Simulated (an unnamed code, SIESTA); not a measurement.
# Time per step and memory for a 204-atom cell of amorphous Zn–Cd–Se–S, extrapolated from two smaller cells

An amorphous alloy has no small repeating unit, so a model of it improves with the size of the cell, and the affordable size is set by computing time and memory. Here two cells of 68 and 136 atoms have been timed, and the cost of a third with 204 atoms is wanted before it is run. The first estimate of the time below contains an error, which a check exposes and which is then put right.

## Where the time goes

In a basis of n local functions φ, the Kohn–Sham equations become a matrix problem,

H C = S C E, with Hμν = ∫ φμ Ĥ φν d³r and Sμν = ∫ φμ φν d³r

Each function vanishes beyond a radius r, here taken equal for all. Two functions overlap only if their centres are closer than 2r. With ρ functions per unit volume, the number of partners of one function is

∫₀²ʳ 4πs²ρ ds = (32π/3) ρr³

This doesn't depend on the size of the cell. The non-zero elements, and the grid work behind them, therefore grow as n. The Fourier transforms for the electrostatic potential grow slightly faster and are counted as linear.

Diagonalisation treats the matrices as dense. Reducing a symmetric matrix to tridiagonal form takes, for each remaining block of order m, about m² multiply–adds for a matrix–vector product and m² for the update of the block:

Σ 2m² (m = 1 to n − 1) = (n − 1)n(2n − 1)/3 ≈ 2n³/3

Removing S and recovering the eigenvectors add further terms in n³. At fixed composition n is proportional to the number of atoms N, so

t = aN + cN³

This neglects constant and quadratic terms, and assumes that a and c are the same for all cells.

| quantity | symbol | value | unit | origin |
| --- | --- | --- | --- | --- |
| method | method | SIESTA, double zeta with polarisation | – | setting of the run |
| hardware of all runs | host | Arm Neoverse N1, 4 processes, 4 threads in all, host possibly shared | – | computed [1] |
| self-consistency steps, cells 1 to 3 | N_it | 22; 26; 33 | – | computed [1] |
| atoms in cell 1 | N_1 | 68 | – | from the cell |
| wall time per step (whole run over steps), cell 1 | t_1 | 5.22 | s | computed [1] |
| peak memory, cell 1 | M_1 | 1.81 | GiB | computed [1] |
| basis functions, cell 1 | n_1 | 1148 | – | computed [1] |
| atoms in cell 2 | N_2 | 136 | – | from the cell |
| wall time per step (whole run over steps), cell 2 | t_2 | 14.2 | s | computed [1] |
| peak memory, cell 2 | M_2 | 2.80 | GiB | computed [1] |
| basis functions, cell 2 | n_2 | 2296 | – | computed [1] |
| atoms in cell 3 | N_3 | 204 | – | from the cell |

[1] Computed: SIESTA 5.4.2, Kohn-Sham DFT, PBE, PseudoDojo 0.4.1 norm-conserving pseudopotentials (converted to PSML), numerical atomic orbitals (DZP), diagonalisation.

## First estimate of the time

Diagonalisation grows fastest, so for the largest cell the cubic term is taken alone and scaled from the nearest timed cell:

t₃ = t₂ (N₃/N₂)³ = 14.2 s × (204/136)³ = 47.9 s

The same law must also connect the two timed cells. Doubling the atoms should multiply the time by 2³ = 8, but the timings give

t₂/t₁ = 14.2/5.22 = 2.720

Timings on a possibly shared host scatter by up to tens of per cent, which can't explain a factor of three. The fault lies in treating the fastest-growing term as the only one. At these sizes the linear part still matters, and the value of 47.9 s is discarded.

## The time, corrected

One remedy is to let the timings choose the exponent. From t ∝ Nᵖ,

p = ln(t₂/t₁)/ln(N₂/N₁) = 1.001/0.6931 = 1.44

t₃⁽ᵖ⁾ = 14.2 s × (204/136)¹·⁴⁴ = 25.5 s

The other is to keep both terms. Dividing t = aN + cN³ by N gives t/N = a + cN², and subtracting this equation for the two cells removes a:

c = (t₂/N₂ − t₁/N₁)/(N₂² − N₁²)

c = (14.2/136 − 5.22/68) s/(136² − 68²) = 0.02765 s/13872 = 1.99×10⁻⁶ s

a = t₁/N₁ − cN₁² = 5.22 s/68 − 1.99×10⁻⁶ s × 68² = 0.0676 s

t₃⁽²⁾ = 0.0676 s × 204 + 1.99×10⁻⁶ s × 204³ = 30.7 s

The terms are equal when aN = cN³:

Nₓ = √(a/c) = √(0.0676/(1.99×10⁻⁶)) = 180 atoms, to two figures

The local exponent follows by differentiation:

d ln t/d ln N = (N/t)(a + 3cN²) = (aN + 3cN³)/(aN + cN³)

It tends to one for small cells and three for large ones, and equals two at Nₓ. Both timed cells lie below Nₓ, in keeping with their mean exponent of 1.44. This is no independent test, since both results come from the same two timings.

## Memory

Let the memory be a constant plus a term in N^q. Eliminating both coefficients gives

M₃ = M₂ + (M₂ − M₁)(N₃^q − N₂^q)/(N₂^q − N₁^q)

For quadratic growth, q = 2:

M₃⁽²⁾ = 2.80 GiB + 0.99 GiB × 23120/13872 = 4.4 GiB

The sum falls on the edge between 4.4 and 4.5. For linear growth, q = 1:

M₃⁽¹⁾ = 2.80 GiB + 0.99 GiB × 68/68 = 3.8 GiB

The size of a dense matrix helps to choose between them. The number of basis functions is

n₃ = 2296 + 1148 × 68/68 = 3444

With the Γ point (k = 0) as the only k-point, the matrices are real, at 8 bytes per element:

8n₃² bytes = 8 × 3444²/2²⁰ MiB = 90.5 MiB

For cells in the ratio 1:2:3 a quadratic term grows as 1:4:9, while a straight line through the first two values reaches 7. The linear law thus misses 2/9 of each dense matrix, about 20 MiB. Even five such matrices would add only about 0.1 GiB, so the linear estimate is the better founded.

## Against the run of the third cell

| quantity | by hand | reference | unit | hand value less reference |
| --- | --- | --- | --- | --- |
| basis functions, against the program's count | 3444 | 3444 (a) | – | 0 (+0.0 %) |
| time per step, power law, against the measured time of cell 3 | 25.5 | 28.3 (a) | s | −2.8 (−9.9 %) |
| time per step, two terms | 30.7 | 28.3 (a) | s | +2.4 (+8.5 %) |
| peak memory, quadratic | 4.4 | 3.8 (a) | GiB | +0.600 (+15.8 %) |
| peak memory, linear | 3.8 | 3.8 (a) | GiB | 0 (+0.0 %) |

(a) Full calculation, as in [1].

The references come from a SIESTA run of the 204-atom cell with the same method. The two time estimates lie on either side of the measured time, and both agree with it within the scatter of timings. The comparison therefore can't decide between the two laws.

The linear memory law agrees to the printed digit, and the quadratic law is too high, as the matrix size suggested. The exact count of basis functions only confirms that the cells have matching composition and basis.

The crossing at 180 atoms is much less certain than the time at 204, because c rests on a small difference between two timings. If the true t₂ were about a quarter shorter, c would vanish and there would be no crossing. If it were a quarter longer, c would about double and the crossing would fall by about a third. Set-up and forces, spread over the steps, also blur the result. Repeated timings on an idle machine, with these parts timed separately, would fix it better.

The coefficients belong to this program, machine and material. A slab with vacuum, another composition or a denser k mesh would need new timings.

## Use in planning a run

The time per step, multiplied by the number of steps, sets the time to reserve. The third cell took 33 steps, so either law gives about a quarter of an hour. The step count is itself uncertain: it rose by about a quarter from the second cell to the third, more than the gap between the two time estimates. Reserving twice the estimated time covers both doubts at little cost.

Memory allows less error on the low side, since a run that exceeds its limit may be stopped. A reservation of 5 GiB covers both memory laws.

For much larger cells the choice of time law becomes decisive. Each doubling costs a factor of about 2.7 under the fitted power law, but approaches 8 once diagonalisation dominates. A cell of several times this size should be planned with the two-term law, after a further timing well above 204 atoms.
